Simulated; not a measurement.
# Pt(111) / 1 × (1 Zn(0001), 1 Pt(111)) / Pt(111): do interface resistances add?, part 2 of 2

Aim: resistance against the number of bilayers, first Pt(111) / 1 × (1 Zn(0001), 1 Pt(111)) / Pt(111).

unnamed code; plane-wave DFT, PBE, PAW files; ballistic transport by layer matching (Landauer), zero bias.

So far. Step 2 (With 1 film): The lead's potential steps by 11 meV from period to period, small in itself. The program estimates the junction's conductance to 3.5 % from the k-mesh, 0.6 % from the leads' distance from neutral and 18 % from their steps. Step 3 (With 2 films, k-mesh 15×15×1, bilayers 2): The conductance of the junction is 6.1e14 S/m², 7.5 % over the 5.7e14 S/m² of the last finished run, no more than the error estimates, leads' steps apart, of 3.5 and 5.9 % together.

## Step 4: With 4 films, k-mesh 15×15×1, bilayers 4

The stack now holds 4 films; the k-mesh follows the cell, and the energies span -0.27 to 0.27 eV.

System of this step: Pt(111) / 4 × (1 Zn(0001), 1 Pt(111)) / Pt(111). The cell holds 15 atoms: 11 Pt and 4 Zn. Cell: a = 2.773 Å, b = 2.773 Å, c = 34.042 Å, α = 90.0°, β = 90.0°, γ = 120.0°. It derives from Pt and Zn. Regions: lead, 8 atoms (8 Pt); films, 7 atoms (4 Zn and 3 Pt). The structure is stacked along c, and the current runs across the ab planes.

Contents of input.yaml:

```yaml
crystal:
  lattice:
    - [2.7731313745, 0.0, 0.0]
    - [-1.3865656872, 2.4016022183, 0.0]
    - [0.0, 0.0, 34.0423087384]
  atoms:
    - { symbol: Pt, position: [0.0, 0.0, 0.0332564443] }
    - { symbol: Pt, position: [0.3333333333, 0.6666666667, 0.0997693328] }
    - { symbol: Pt, position: [0.6666666667, 0.3333333333, 0.1662822213] }
    - { symbol: Pt, position: [0.0, 0.0, 0.2327951098] }
    - { symbol: Zn, position: [0.3333333333, 0.6666666667, 0.2995963323] }
    - { symbol: Pt, position: [0.6666666667, 0.3333333333, 0.3663975549] }
    - { symbol: Zn, position: [0.0, 0.0, 0.4331987774] }
    - { symbol: Pt, position: [0.3333333333, 0.6666666667, 0.5] }
    - { symbol: Zn, position: [0.6666666667, 0.3333333333, 0.5668012226] }
    - { symbol: Pt, position: [0.0, 0.0, 0.6336024451] }
    - { symbol: Zn, position: [0.3333333333, 0.6666666667, 0.7004036677] }
    - { symbol: Pt, position: [0.6666666667, 0.3333333333, 0.7672048902] }
    - { symbol: Pt, position: [0.0, 0.0, 0.8337177787] }
    - { symbol: Pt, position: [0.3333333333, 0.6666666667, 0.9002306672] }
    - { symbol: Pt, position: [0.6666666667, 0.3333333333, 0.9667435557] }
kpoints:
  mp_grid: { grid: [15, 15, 1] }
hamiltonian:
  xc: pbe
scf:
  occupations: { method: fermi_dirac, width: 0.1 }
output:
  transmission:
    leads: [[0, 1]]
    kmesh: [30, 30]
    e_range: [-0.27, 0.27]
    de: 0.036
  write_potential: true
  write_density: true
  volumetric_format: npy
```

Run with:

```
$ dft run input.yaml --threads 4 --pin off --max-ram 8192MiB --backend cpu --events-out ev --progress --plain --runs-dir out
```

Numbers of over 12 decimals in the logs are rounded to 6 here.

The program printed:

```text
[...]
Crystal: 15 atoms, lattice volume = 226.720 Å³
Basis set: ecut = 420 eV, 4445 PW (Γ)
Bands: 148, of which v1, the nominal top of the filled ones, is band 123 counted from 1 (122 counted from 0)
Symmetry: 12 space group operations
[...]
k-points: 27 of 225
[...]
--- Transmission ---
  basis      : 61 plane waves across, 56 finite elements along
  points     : 91, standing for a mesh of 30 x 30
[...]
filled         : 19.1 meV over the level at which it is neutral
    channels       : 1.652222e0 a spin
[...]
slowest decay  : 0.0413 /Å at (0.3667, 0.2667)
  junction   : crystal 0 to crystal 0, 0.70 to 32.48 Å
    transmission   : 4.947406e-1 a spin
[...]
resistance     : 1.2797e-3 Ω µm² beyond half of each lead's own
[key lines of the parts left out:]
SCF converged after 10 iterations
Free energy (F): -151032.259317 eV
Fermi energy:    20.016894 eV
```

Wall time 2 min (4 threads of AMD EPYC 7R43, shared host); peak memory 1.3 GiB.

Numbers from this step:

```
free energy                                                                : -151032.2593 eV
energy at zero smearing                                                    : -151032.0095 eV
Fermi energy                                                               : 20.02 eV
step of the lead's potential                                               : 9.6 meV
lead conductance per cell                                                  : 1.716 G₀
conductance of the junction                                                : 5.62e14 S/m²
junction conductance per cell                                              : 0.4827 G₀
estimated errors of the junction's conductance                             : 0.8, 1.3, 6.1, 8.1, 1 % (energy step, band edges, k-mesh, leads' steps, distance from neutral)
area resistance that the stack adds (contact term taken off, spin by spin) : 1.280 fΩ m²
```

Per spin. The transmission, zone mean by energy, zero at the Fermi level:

```
energy (eV)  transmission, zone mean
     -0.270                    0.459
     -0.234                    0.483
     -0.198                    0.492
     -0.162                    0.479
     -0.126                    0.474
     -0.090                    0.468
     -0.054                    0.459
     -0.018                    0.471
      0.018                    0.495
      0.054                    0.493
      0.090                    0.489
      0.126                    0.471
      0.162                    0.493
      0.198                    0.484
      0.234                    0.495
      0.270                    0.513
```

The conductance of the junction is 5.6e14 S/m², 7.7 % under the 6.1e14 S/m² of the last finished run, no more than the error estimates, leads' steps apart, of 5.9 and 6.1 % together.

## Step 5: With 6 films, k-mesh 15×15×1, bilayers 6

The stack now holds 6 films; the k-mesh follows the cell, and the energies span -0.27 to 0.27 eV.

System of this step: Pt(111) / 6 × (1 Zn(0001), 1 Pt(111)) / Pt(111). The cell holds 19 atoms: 13 Pt and 6 Zn. Its edges and angles: a = 2.773 Å, b = 2.773 Å, c = 43.168 Å, α = 91.8°, β = 88.2°, γ = 120.0°. It derives from Pt and Zn. Regions: lead, 8 atoms (8 Pt); films, 11 atoms (6 Zn and 5 Pt). The structure is stacked along c, and the current runs across the ab planes.

Contents of input.yaml:

```yaml
crystal:
  lattice:
    - [2.7731313745, 0.0, 0.0]
    - [-1.3865656872, 2.4016022183, 0.0]
    - [1.3865656872, -0.8005340728, 43.1385801076]
  atoms:
    - { symbol: Pt, position: [0.9912520213, 0.0087479787, 0.0262439362] }
    - { symbol: Pt, position: [0.3070893972, 0.6929106028, 0.0787318085] }
    - { symbol: Pt, position: [0.622926773, 0.377073227, 0.1312196809] }
    - { symbol: Pt, position: [0.9387641489, 0.0612358511, 0.1837075532] }
    - { symbol: Zn, position: [0.2545256797, 0.7454743203, 0.236422961] }
    - { symbol: Pt, position: [0.5702872104, 0.4297127896, 0.2891383688] }
    - { symbol: Zn, position: [0.8860487411, 0.1139512589, 0.3418537766] }
    - { symbol: Pt, position: [0.2018102719, 0.7981897281, 0.3945691844] }
    - { symbol: Zn, position: [0.5175718026, 0.4824281974, 0.4472845922] }
    - { symbol: Pt, position: [0.8333333333, 0.1666666667, 0.5] }
    - { symbol: Zn, position: [0.1490948641, 0.8509051359, 0.5527154078] }
    - { symbol: Pt, position: [0.4648563948, 0.5351436052, 0.6054308156] }
    - { symbol: Zn, position: [0.7806179255, 0.2193820745, 0.6581462234] }
    - { symbol: Pt, position: [0.0963794563, 0.9036205437, 0.7108616312] }
    - { symbol: Zn, position: [0.412140987, 0.587859013, 0.763577039] }
    - { symbol: Pt, position: [0.7279025177, 0.2720974823, 0.8162924468] }
    - { symbol: Pt, position: [0.0437398936, 0.9562601064, 0.8687803191] }
    - { symbol: Pt, position: [0.3595772695, 0.6404227305, 0.9212681915] }
    - { symbol: Pt, position: [0.6754146454, 0.3245853546, 0.9737560638] }
kpoints:
  mp_grid: { grid: [15, 15, 1] }
hamiltonian:
  xc: pbe
scf:
  occupations: { method: fermi_dirac, width: 0.1 }
output:
  transmission:
    leads: [[0, 1]]
    kmesh: [30, 30]
    e_range: [-0.27, 0.27]
    de: 0.036
  write_potential: true
  write_density: true
  volumetric_format: npy
```

The program printed:

```text
[...]
Crystal: 19 atoms, lattice volume = 287.301 Å³
Basis set: ecut = 420 eV, 5653 PW (Γ)
Bands: 184, of which v1, the nominal top of the filled ones, is band 153 counted from 1 (152 counted from 0)
Symmetry: 4 space group operations
k-points: 64 of 225
[...]
--- Transmission ---
  basis      : 61 plane waves across, 71 finite elements along
  points     : 241, standing for a mesh of 30 x 30
[...]
filled         : 19.1 meV over the level at which it is neutral
    channels       : 1.652222e0 a spin
[...]
slowest decay  : 0.0413 /Å at (0.3667, 0.3667)
  junction   : crystal 0 to crystal 0, 0.70 to 41.57 Å
    transmission   : 4.747877e-1 a spin
[...]
resistance     : 1.2601e-3 Ω µm² beyond half of each lead's own
[key lines of the parts left out:]
SCF converged after 11 iterations
Free energy (F): -182717.765598 eV
Fermi energy:    19.396393 eV
```

Wall time 6.1 min (4 threads); peak memory 2.8 GiB.

Numbers from this step:

```yaml
free_energy: -182717.7656 eV
energy_at_zero_smearing: -182717.4786 eV
fermi_energy: 19.40 eV
conductance_of_the_junction: 5.68e14 S/m²
junction_conductance_per_cell: 0.4881 G₀
estimated_errors_of_the_junction_s_conductance: 0.1, 0.6, 5.1, 10, 1.9 % (energy step, band edges, k-mesh, leads' steps, distance from neutral)
area_resistance_that_the_stack_adds_contact_term_taken_off_spin_by_spin: 1.260 fΩ m²
```

Per spin. Transmission, zone mean against energy, zero at the Fermi level:

```
energy (eV)  transmission, zone mean
     -0.270                    0.443
     -0.234                    0.454
     -0.198                    0.472
     -0.162                    0.469
     -0.126                    0.479
     -0.090                    0.519
     -0.054                    0.497
     -0.018                    0.525
      0.018                    0.475
      0.054                    0.438
      0.090                    0.457
      0.126                    0.465
      0.162                    0.490
      0.198                    0.485
      0.234                    0.480
      0.270                    0.490
```

The conductance of the junction is 5.7e14 S/m², 1.1 % over the 5.6e14 S/m² of the last finished run, within the error estimates, leads' steps apart, of 6.1 and 5.1 %.

## Step 6: With 8 films, k-mesh 15×15×1, bilayers 8

The stack now holds 8 films; the k-mesh follows the cell, and the energies span -0.27 to 0.27 eV.

System of this step: Pt(111) / 8 × (1 Zn(0001), 1 Pt(111)) / Pt(111). The cell holds 23 atoms: 15 Pt and 8 Zn. Cell: a = 2.773 Å, b = 2.773 Å, c = 52.259 Å, α = 88.5°, β = 91.5°, γ = 120.0°. It derives from Pt and Zn. Regions: lead, 8 atoms (8 Pt); films, 15 atoms (8 Zn and 7 Pt). The structure is stacked along c, and the current runs across the ab planes.

Contents of input.yaml:

```yaml
crystal:
  lattice:
    - [2.7731313745, 0.0, 0.0]
    - [-1.3865656872, 2.4016022183, 0.0]
    - [-1.3865656872, 0.8005340728, 52.2348514768]
  atoms:
    - { symbol: Pt, position: [0.0072245899, 0.9927754101, 0.0216737697] }
    - { symbol: Pt, position: [0.3550071031, 0.6449928969, 0.0650213092] }
    - { symbol: Pt, position: [0.7027896162, 0.2972103838, 0.1083688487] }
    - { symbol: Pt, position: [0.0505721294, 0.9494278706, 0.1517163881] }
    - { symbol: Zn, position: [0.3984172799, 0.6015827201, 0.1952518396] }
    - { symbol: Pt, position: [0.7462624304, 0.2537375696, 0.2387872911] }
    - { symbol: Zn, position: [0.0941075809, 0.9058924191, 0.2823227426] }
    - { symbol: Pt, position: [0.4419527314, 0.5580472686, 0.3258581941] }
    - { symbol: Zn, position: [0.7897978818, 0.2102021182, 0.3693936455] }
    - { symbol: Pt, position: [0.1376430323, 0.8623569677, 0.412929097] }
    - { symbol: Zn, position: [0.4854881828, 0.5145118172, 0.4564645485] }
    - { symbol: Pt, position: [0.8333333333, 0.1666666667, 0.5] }
    - { symbol: Zn, position: [0.1811784838, 0.8188215162, 0.5435354515] }
    - { symbol: Pt, position: [0.5290236343, 0.4709763657, 0.587070903] }
    - { symbol: Zn, position: [0.8768687848, 0.1231312152, 0.6306063545] }
    - { symbol: Pt, position: [0.2247139353, 0.7752860647, 0.6741418059] }
    - { symbol: Zn, position: [0.5725590858, 0.4274409142, 0.7176772574] }
    - { symbol: Pt, position: [0.9204042363, 0.0795957637, 0.7612127089] }
    - { symbol: Zn, position: [0.2682493868, 0.7317506132, 0.8047481604] }
    - { symbol: Pt, position: [0.6160945373, 0.3839054627, 0.8482836119] }
    - { symbol: Pt, position: [0.9638770504, 0.0361229496, 0.8916311513] }
    - { symbol: Pt, position: [0.3116595636, 0.6883404364, 0.9349786908] }
    - { symbol: Pt, position: [0.6594420768, 0.3405579232, 0.9783262303] }
kpoints:
  mp_grid: { grid: [15, 15, 1] }
hamiltonian:
  xc: pbe
scf:
  occupations: { method: fermi_dirac, width: 0.1 }
output:
  transmission:
    leads: [[0, 1]]
    kmesh: [30, 30]
    e_range: [-0.27, 0.27]
    de: 0.036
  write_potential: true
  write_density: true
  volumetric_format: npy
```

The program printed:

```text
[...]
Crystal: 23 atoms, lattice volume = 347.882 Å³
Basis set: ecut = 420 eV, 6835 PW (Γ)
Bands: 220, of which v1, the nominal top of the filled ones, is band 183 counted from 1 (182 counted from 0)
Symmetry: 4 space group operations
k-points: 64 of 225
[...]
--- Transmission ---
  basis      : 61 plane waves across, 84 finite elements along
  points     : 241, standing for a mesh of 30 x 30
[...]
filled         : 18.9 meV over the level at which it is neutral
    channels       : 1.652222e0 a spin
[...]
slowest decay  : 0.0406 /Å at (0.3667, 0.2667)
  junction   : crystal 0 to crystal 0, 0.70 to 50.67 Å
    transmission   : 4.899245e-1 a spin
[...]
resistance     : 1.2205e-3 Ω µm² beyond half of each lead's own
[key lines of the parts left out:]
SCF converged after 11 iterations
Free energy (F): -214403.274948 eV
Fermi energy:    18.990564 eV
```

The job ended after 9.9 min (4 threads; peak memory 4 GiB; 29 min of CPU time).

This step gave:

* free energy: -214403.2749 eV
* energy at zero smearing: -214402.9528 eV
* Fermi energy: 18.99 eV
* conductance of the junction: 5.81e14 S/m²
* junction conductance per cell: 0.4994 G₀
* estimated errors of the junction's conductance: 0.5, 0.9, 5, 35.2, 1.2 % (energy step, band edges, k-mesh, leads' steps, distance from neutral)
* area resistance that the stack adds (contact term taken off, spin by spin): 1.220 fΩ m²

Per spin. Transmission, zone mean against energy, zero at the Fermi level:

```
energy (eV)  transmission, zone mean
     -0.270                    0.464
     -0.234                    0.538
     -0.198                    0.479
     -0.162                    0.445
     -0.126                    0.450
     -0.090                    0.467
     -0.054                    0.494
     -0.018                    0.550
      0.018                    0.490
      0.054                    0.439
      0.090                    0.473
      0.126                    0.469
      0.162                    0.482
      0.198                    0.470
      0.234                    0.471
      0.270                    0.497
```

The conductance of the junction is 5.8e14 S/m², 2.3 % over the 5.7e14 S/m² of the last finished run, within the error estimates, leads' steps apart, of 5.1 and 5 %. The estimate from the leads' steps, 35 %, is larger still.

## Step 7: All levels side by side

Times are for 4 threads of AMD EPYC 7R43, shared host. The runs compared:

```
no.  bilayers  area resistance that the stack adds (contact term taken off, spin by spin) (fΩ m²)  conductance of the junction (S/m²)     time  memory (GiB)
  1         1                                                                               1.266                             5.66e14  2.2 min          0.89
  2         2                                                                               1.143                             6.08e14  3.6 min           1.2
  3         4                                                                               1.280                             5.62e14    2 min           1.3
  4         6                                                                               1.260                             5.68e14  6.1 min           2.8
  5         8                                                                               1.220                             5.81e14  9.9 min           4.0
```

## Step 8: What came out

| Item | Value |
| --- | --- |
| area resistance, 1 film | 1.27 fΩ m² |
| area resistance, 2 films | 1.14 fΩ m² |
| area resistance, 4 films | 1.28 fΩ m² |
| area resistance, 6 films | 1.26 fΩ m² |
| area resistance, 8 films | 1.22 fΩ m² |

**Reading.** The stack adds 1.3 fΩ m² with 1 film and 1.2 fΩ m² with 8. From 2 films on no step exceeds the two runs' error estimates together, so further interfaces add little that these runs resolve. Atoms sit on ideal sites and aren't relaxed. Spin-orbit coupling is left out, which matters for Pt. The program's estimate of the error from the leads' steps alone runs to 35 %, although the steps are small; only longer leads would test it. Zn(0001) is stretched by 4.1 % in plane to fit Pt(111), at its own atomic volume. 1 further run is left out: refused by the program, or repeats without effect or without named leads.

[Logs are printed without paths, hosts, clocks, repeated set-up lines and the standing remarks that a program may print on its own settings, such as how far it seeks lower states.]

[Hosts, paths, dates, database ids (printed as entryN), source tags and the programs' standing remarks are cut or masked in the printed files.]
